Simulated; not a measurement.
# Simulated STM of V monolayer on Ir(111), started ferromagnetic, part 2 of 2

What would an STM show on V monolayer on Ir(111), started ferromagnetic at several biases?

Plane-wave DFT, PBE, built-in PAW (the session's first sound run).

So far, work function, upper face (eV): step 2 (relaxing the slab) 4.72.

## 3. Band densities for the images (continued)

Band density in the ca plane at fractional y = 0.000, with atoms of Ir and V within 0.2 Å of it.

Values in units of 1e-1 Å⁻³, 8 rows by 16 columns, each cell a mean:
```
0.3 0.4 2.2 1.0 0.2 0.2 0.2 0.3 2.2 5.6 0.5 0.1 0.0 0.0 0.0 0.0
1.1 0.3 0.5 0.2 0.9 0.5 0.4 0.8 0.5 1.1 0.4 0.1 0.0 0.0 0.0 0.0
0.9 0.3 0.9 0.4 0.7 0.4 0.4 0.7 0.7 1.6 0.4 0.1 0.0 0.0 0.0 0.0
0.2 0.5 2.4 1.0 0.1 0.1 0.1 0.2 3.0 8.1 0.5 0.1 0.0 0.0 0.0 0.0
0.3 0.4 2.2 1.0 0.2 0.2 0.2 0.3 2.2 5.6 0.5 0.1 0.0 0.0 0.0 0.0
1.1 0.3 0.5 0.2 0.9 0.5 0.4 0.8 0.5 1.1 0.4 0.1 0.0 0.0 0.0 0.0
0.9 0.3 0.9 0.4 0.7 0.4 0.4 0.7 0.7 1.6 0.4 0.1 0.0 0.0 0.0 0.0
0.2 0.5 2.4 1.0 0.1 0.1 0.1 0.2 3.0 8.1 0.5 0.1 0.0 0.0 0.0 0.0
```
Columns run along c (16.0 Å, from fractional 0.32 to 0.94 of the cell), rows up along a (5.4 Å). Atoms in or near the plane, at fractional coordinates: Ir at (0.41, 0.00), Ir at (0.41, 0.50), V at (0.67, 0.00), V at (0.67, 0.50).

By hand: a state at energy E under a flat barrier decays with κ = 0.512 √(barrier in eV) Å⁻¹. For the window at +0.3 V the mean barrier is 4.57 − (+0.15) = 4.42 eV, so κ = 1.08 Å⁻¹ for states at the zone centre; the fit gives 1.07 Å⁻¹. The two agree.

Over the biases and setpoints the corrugation runs from 0.0083 to 0.059 Å.

## 4. The same run with other settings

A run with a changed input: it repeats the earlier run that gave the images with kpoints.mp_grid.grid from [12, 24, 1] to [3, 6, 1]; its output block differs too.

input.yaml

```yaml
crystal:
  lattice:
    - [5.4305800795, 0.0, 0.0]
    - [1.3576450199, 2.3515101531, 0.0]
    - [0.0, 0.0, 25.8681001348]
  atoms:
    - { symbol: Ir, position: [0.33333333, 0.66666667, 0.3285900378] }
    - { symbol: Ir, position: [0.83333333, 0.66666667, 0.3285900378] }
    - { symbol: Ir, position: [0.0, 0.0, 0.4142950189] }
    - { symbol: Ir, position: [0.5, 0.0, 0.4142950189] }
    - { symbol: Ir, position: [0.1666666655, 0.3333333345, 0.4997075925] }
    - { symbol: Ir, position: [0.6666666655, 0.3333333345, 0.4997075925] }
    - { symbol: Ir, position: [0.3333333295, 0.6666666705, 0.5901673558] }
    - { symbol: Ir, position: [0.8333333295, 0.6666666705, 0.5901673558] }
    - { symbol: V, position: [-2.0e-09, 2.0e-09, 0.6712171632], spin: 3.0 }
    - { symbol: V, position: [0.499999998, 2.0e-09, 0.6712171632], spin: 3.0 }
magnetization:
  spin_polarized: true
kpoints:
  mp_grid: { grid: [3, 6, 1] }
hamiltonian:
  xc: pbe
scf:
  occupations: { method: fermi_dirac, width: 0.05 }
  convergence: { dr2_threshold: 1.0e-09 }
  n_extra_bands: 22
efield:
  axis: 3
  dipole_correction: true
  ramp_position: 0.97
  ramp_width: 0.06
output:
  band_densities: [{ e_range: [-1.0, 0] }, { e_range: [0, 1.0] }]
  write_potential: true
  write_density: true
  volumetric_format: npy
```

Run with:

```sh
> dft run input.yaml --threads 4 --pin off --max-ram 6144MiB --backend cpu --events-out ev --progress --plain --runs-dir out
```

Elapsed: 93 s, on 4 threads of Arm Neoverse V2, shared host; peak memory 1.7 GiB.

```
                                                   quantity  this run  earlier run  difference
                             work function, upper face (eV)     4.549        4.574      -0.025
                             work function, lower face (eV)     5.454        5.482      -0.028
                              dipole along the normal (e·Å)   0.06386      0.06408     -2.1e-4
                                          total moment (μB)     1.270        1.263      0.0076
                               decay constant at -1 V (Å⁻¹)     1.154        1.148      0.0057
               corrugation at -1 V, setpoint from 3.5 Å (Å)   0.03724      0.03350      0.0037
corrugation at -1 V, setpoint from 3.5 Å, polarised tip (Å)   0.03364      0.02843      0.0052
                               decay constant at +1 V (Å⁻¹)     1.074        1.088      -0.014
               corrugation at +1 V, setpoint from 3.5 Å (Å)  0.008070     0.008321     -2.5e-4
```

What moves beyond 0.01 in its unit (for the dipole 0.5 % and 5e-5 e·Å, for corrugations under 0.1 Å a tenth of their size): work function, lower face (-0.0283 eV), work function, upper face (-0.0253 eV), corrugation at -1 V, setpoint from 3.5 Å, polarised tip (+0.0052 Å), decay constant at +1 V (-0.0145 Å⁻¹) and corrugation at -1 V, setpoint from 3.5 Å (+0.00374 Å).

The change shows in the results, which are not taken further.

## 5. A changed input

Another changed input: it repeats the earlier run that gave the images with total_charge to -1; its output block differs too.

Changes to input.yaml since step 4:

```diff
@@ -19,3 +19,3 @@
 kpoints:
-  mp_grid: { grid: [3, 6, 1] }
+  mp_grid: { grid: [12, 24, 1] }
 hamiltonian:
@@ -36 +36,2 @@
   volumetric_format: npy
+total_charge: -1
```

Wall time 0.02 s (4 threads); peak memory 0.032 GiB.

The program refused the input before any cycle.

The program's message: “Error: efield: with total_charge ≠ 0 without external_charges — the saw-weighted dipole of a charged cell depends on the ramp position (the isolated-slab reference a dipole correction restores does no …”

## 6. Results

```
work function                                                         : 4.57 eV
filled states, sample bias -0.3 V, setpoint the mean density at 3.5 Å : corrugation 0.059 Å, highest over Ir
filled states, sample bias -1 V, setpoint the mean density at 3.5 Å   : corrugation 0.033 Å, highest over Ir
filled states, sample bias -2 V, setpoint the mean density at 3.5 Å   : corrugation 0.036 Å, highest over Ir
empty states, sample bias +0.3 V, setpoint the mean density at 3.5 Å  : corrugation 0.019 Å, highest over Ir
empty states, sample bias +1 V, setpoint the mean density at 3.5 Å    : corrugation 0.0083 Å, too flat to name a site
empty states, sample bias +2 V, setpoint the mean density at 3.5 Å    : corrugation 0.038 Å, highest over V
```

In words: The bright spots lie over Ir in the filled states and over Ir or, by bias and height, over V in the empty states, with corrugations from 0.0083 to 0.059 Å. Between 3 and 5 Å the density falls as exp(−2κz) with κ from 1.07 to 1.18 Å⁻¹, so the current drops by a factor of 8.5 to 11 per ångström. A spin-polarised tip changes the corrugation; over all biases run the largest change is from 0.038 to 0.054 Å. The Tersoff-Hamann model takes an s-wave tip and leaves out forces between tip and sample. The in-plane cell was held at the value typed in, not relaxed. The magnetic order is the one reached from the typed start; other orders were not compared. Spin-orbit coupling is left out, which matters for the bands of elements this heavy.

[Logs are printed without paths, hosts, clocks, repeated set-up lines and the standing remarks that a program may print on its own settings, such as how far it seeks lower states.]

[Hosts, paths, dates, database ids (printed as entryN), source tags and the programs' standing remarks are cut or masked in the printed files.]
